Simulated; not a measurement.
# Ru(0001) / 3 layers Re(0001) / Ru(0001): conductance against the span of the density's k-mesh, part 2 of 2

Aim: how far does the span of the density's k-mesh move the conductance of Ru(0001) / 3 layers Re(0001) / Ru(0001), and what does each rung cost?

unnamed code; plane-wave DFT, PBE, PAW files; ballistic transport by layer matching (Landauer), zero bias.

So far, transmission per spin nearest the Fermi level: step 4 (rung 3) 0.850; step 5 (k-mesh 12×12×1) 0.849. Also lead conductance per cell (G₀): step 4 1.30; step 5 1.36.

## 6. Rung 5

This rung of a ladder sets the span of the density's k-mesh to 40 Å.

input.yaml reads:

```yaml
crystal:
  lattice:
    - [2.7058, 0.0, 0.0]
    - [-1.3529, 2.3432915376, 0.0]
    - [0.0, 0.0, 26.2304745816]
  atoms:
    - { symbol: Ru, position: [0.3333333333, 0.6666666667, 0.0408103558] }
    - { symbol: Ru, position: [0.6666666667, 0.3333333333, 0.1224310673] }
    - { symbol: Ru, position: [0.3333333333, 0.6666666667, 0.2040517789] }
    - { symbol: Ru, position: [0.6666666667, 0.3333333333, 0.2856724905] }
    - { symbol: Re, position: [0.3333333333, 0.6666666667, 0.3707184456] }
    - { symbol: Re, position: [0.6666666667, 0.3333333333, 0.4591896442] }
    - { symbol: Re, position: [0.3333333333, 0.6666666667, 0.5476608429] }
    - { symbol: Ru, position: [0.6666666667, 0.3333333333, 0.632706798] }
    - { symbol: Ru, position: [0.3333333333, 0.6666666667, 0.7143275095] }
    - { symbol: Ru, position: [0.6666666667, 0.3333333333, 0.7959482211] }
    - { symbol: Ru, position: [0.3333333333, 0.6666666667, 0.8775689327] }
    - { symbol: Ru, position: [0.6666666667, 0.3333333333, 0.9591896442] }
kpoints:
  mp_grid: { grid: [18, 18, 1] }
hamiltonian:
  xc: pbe
scf:
  occupations: { method: fermi_dirac, width: 0.1 }
output:
  transmission:
    leads: [[0, 2]]
    kmesh: [20, 20]
    e_range: [-0.27, 0.27]
    de: 0.036
```

On the command line:

```sh
dft run input.yaml --threads 4 --pin off --max-ram 8192MiB --backend cpu --events-out ev --progress --plain --runs-dir out
```

Numbers of over 12 decimals in the logs are rounded to 6 here.

The program printed:

```text
[...]
Crystal: 12 atoms, lattice volume = 166.314 Å³
Basis set: ecut = 420 eV, 3309 PW (Γ)
Bands: 114, of which v1, the nominal top of the filled ones, is band 95 counted from 1 (94 counted from 0)
Symmetry: 12 space group operations
[...]
k-points: 37 of 324 (time reversal used)
[...]
--- Transmission ---
  basis      : 55 plane waves across, 48 finite elements along
  points     : 44, standing for a mesh of 20 x 20
[...]
filled         : 27.7 meV under the level at which it is neutral
    channels       : 1.320000e0 a spin
[...]
slowest decay  : 0.0934 /Å at (0.2500, 0.2000)
  junction   : crystal 0 to crystal 0, -0.70 to 21.25 Å
    transmission   : 8.489604e-1 a spin
[...]
resistance     : 3.4544e-4 Ω µm² beyond half of each lead's own
[key lines of the parts left out:]
SCF converged after 9 iterations
Free energy (F): -85512.512380 eV
Fermi energy:    23.695937 eV
```

Elapsed: 55 s, on 4 threads of Arm Neoverse V2, shared host; peak memory 0.93 GiB; 2.7 min of CPU time.

This step gave:

```
free energy                                                                : -85512.5124 eV
energy at zero smearing                                                    : -85512.3381 eV
Fermi energy                                                               : 23.70 eV
step of the lead's potential                                               : 8.7 meV
ballistic conductance of the lead                                          : 1.63e15 S/m²
estimated errors of the lead's conductance                                 : 0, 8, 2.9 % (band edges, k-mesh, distance from neutral)
lead conductance per cell                                                  : 1.333 G₀
junction conductance per cell                                              : 0.8531 G₀
estimated errors of the junction's conductance                             : 0.1, 0.3, 8.5, 3.2, 0.3 % (energy step, band edges, k-mesh, leads' steps, distance from neutral)
area resistance that the stack adds (contact term taken off, spin by spin) : 0.3454 fΩ m²
```

Per spin. The transmission, zone mean by energy, zero at the Fermi level:

```
energy (eV)  transmission, zone mean
     -0.270                     1.01
     -0.234                    0.972
     -0.198                    0.915
     -0.162                    0.854
     -0.126                    0.835
     -0.090                    0.853
     -0.054                    0.858
     -0.018                    0.849
      0.018                    0.849
      0.054                    0.867
      0.090                    0.867
      0.126                    0.827
      0.162                    0.822
      0.198                    0.821
      0.234                    0.815
      0.270                    0.761
```

The conductance of the junction is 1.0e15 S/m², 0.096 % under the 1.0e15 S/m² of the last finished run, within the error estimates, leads' steps apart, of 8.3 and 8.5 %.

## 7. Rung 6

This rung of a ladder sets the span of the density's k-mesh to 60 Å.

Changes to input.yaml since step 6:

```diff
@@ -19,3 +19,3 @@
 kpoints:
-  mp_grid: { grid: [18, 18, 1] }
+  mp_grid: { grid: [26, 26, 1] }
 hamiltonian:
```

The program printed:

```text
[...]
Crystal: 12 atoms, lattice volume = 166.314 Å³
Basis set: ecut = 420 eV, 3309 PW (Γ)
Bands: 114, of which v1, the nominal top of the filled ones, is band 95 counted from 1 (94 counted from 0)
Symmetry: 12 space group operations
[...]
k-points: 70 of 676 (time reversal used)
[...]
--- Transmission ---
  basis      : 55 plane waves across, 48 finite elements along
  points     : 44, standing for a mesh of 20 x 20
[...]
filled         : 19.9 meV under the level at which it is neutral
    channels       : 1.320000e0 a spin
[...]
slowest decay  : 0.0942 /Å at (0.2500, 0.2000)
  junction   : crystal 0 to crystal 0, -0.70 to 21.25 Å
    transmission   : 8.486649e-1 a spin
[...]
resistance     : 3.4908e-4 Ω µm² beyond half of each lead's own
[key lines of the parts left out:]
SCF converged after 9 iterations
Free energy (F): -85512.511704 eV
Fermi energy:    23.698490 eV
```

Elapsed: 75 s, on 4 threads; peak memory 1.2 GiB; 4 min of CPU time.

This step gave:

```
free energy                                                                : -85512.5117 eV
energy at zero smearing                                                    : -85512.3399 eV
step of the lead's potential                                               : 13.4 meV
ballistic conductance of the lead                                          : 1.64e15 S/m²
estimated errors of the lead's conductance                                 : 0, 8.1, 2.2 % (band edges, k-mesh, distance from neutral)
lead conductance per cell                                                  : 1.343 G₀
junction conductance per cell                                              : 0.8540 G₀
estimated errors of the junction's conductance                             : 0.1, 0.3, 8.4, 6.6, 0.2 % (energy step, band edges, k-mesh, leads' steps, distance from neutral)
area resistance that the stack adds (contact term taken off, spin by spin) : 0.3491 fΩ m²
```

Per spin. Transmission, zone mean against energy, zero at the Fermi level:

```
energy (eV)  transmission, zone mean
     -0.270                     1.00
     -0.234                    0.965
     -0.198                    0.913
     -0.162                    0.855
     -0.126                    0.839
     -0.090                    0.854
     -0.054                    0.858
     -0.018                    0.848
      0.018                    0.849
      0.054                    0.874
      0.090                    0.860
      0.126                    0.825
      0.162                    0.821
      0.198                    0.819
      0.234                    0.793
      0.270                    0.766
```

The conductance of the junction is 1.0e15 S/m², 0.11 % over the 1.0e15 S/m² of the last finished run, within the error estimates, leads' steps apart, of 8.5 and 8.4 %.

## 8. Cost and result by level

Times are for 4 threads of Arm Neoverse V2, shared host. Results by setting:

```
no.  rung (Å)  conductance of the junction (S/m²)  area resistance that the stack adds (contact term taken off, spin by spin) (fΩ m²)  time  memory (GiB)
  1        18                             1.04e15                                                                              0.3328  43 s          0.69
  2        27                             1.04e15                                                                              0.3544  45 s          0.79
  3        40                             1.04e15                                                                              0.3454  55 s          0.93
  4        60                             1.04e15                                                                              0.3491  75 s           1.2
```

The runs together. The transmission, zone mean by energy, zero at the Fermi level:

```
energy (eV)     18     27     40     60
     -0.270   1.04   1.00   1.01   1.00
     -0.234   1.00  0.959  0.972  0.965
     -0.198  0.956  0.894  0.915  0.913
     -0.162  0.904  0.843  0.854  0.855
     -0.126  0.848  0.847  0.835  0.839
     -0.090  0.852  0.856  0.853  0.854
     -0.054  0.849  0.858  0.858  0.858
     -0.018  0.850  0.849  0.849  0.848
      0.018  0.848  0.848  0.849  0.849
      0.054  0.853  0.863  0.867  0.874
      0.090  0.856  0.855  0.867  0.860
      0.126  0.877  0.822  0.827  0.825
      0.162  0.859  0.820  0.822  0.821
      0.198  0.834  0.811  0.821  0.819
      0.234  0.854  0.787  0.815  0.793
      0.270  0.827  0.755  0.761  0.766
```

## 9. Summary of results

| Item | Value |
| --- | --- |
| conductance, span of the density's k-mesh 18 | 1.040×10¹⁵ S/m² |
| conductance, span of the density's k-mesh 27 | 1.044×10¹⁵ S/m² |
| conductance, span of the density's k-mesh 40 | 1.042×10¹⁵ S/m² |
| conductance, span of the density's k-mesh 60 | 1.044×10¹⁵ S/m² |

In words: Over the ladder the conductance spans 7.2 %. Distance from the last rung (60, 75 s): 8: 3.6 % in 39 s; 12: 3.4 % in 40 s; 18: 0.39 % in 43 s; 27: 0.0096 % in 45 s; 40: 0.11 % in 55 s. From 18 on, every rung lies within 2 % of the last, at 58 % of its time. The area resistance, a difference of two terms and so more sensitive, spans 0.333 to 0.354 fΩ m² over the rungs at advised settings. The last rung is a reference, not a proven limit, and errors from the settings that all rungs share don't show in this ladder. Spin-orbit coupling is left out, which matters for Re. Among the rungs at advised settings, the program's error estimate for the conductance, leads' steps apart, is near 8.9 %. Re(0001) is compressed by 2.0 % in plane to fit Ru(0001), at its own atomic volume.

[Logs are printed without paths, hosts, clocks, repeated set-up lines and the standing remarks that a program may print on its own settings, such as how far it seeks lower states.]

[Hosts, paths, dates, database ids (printed as entryN), source tags and the programs' standing remarks are cut or masked in the printed files.]
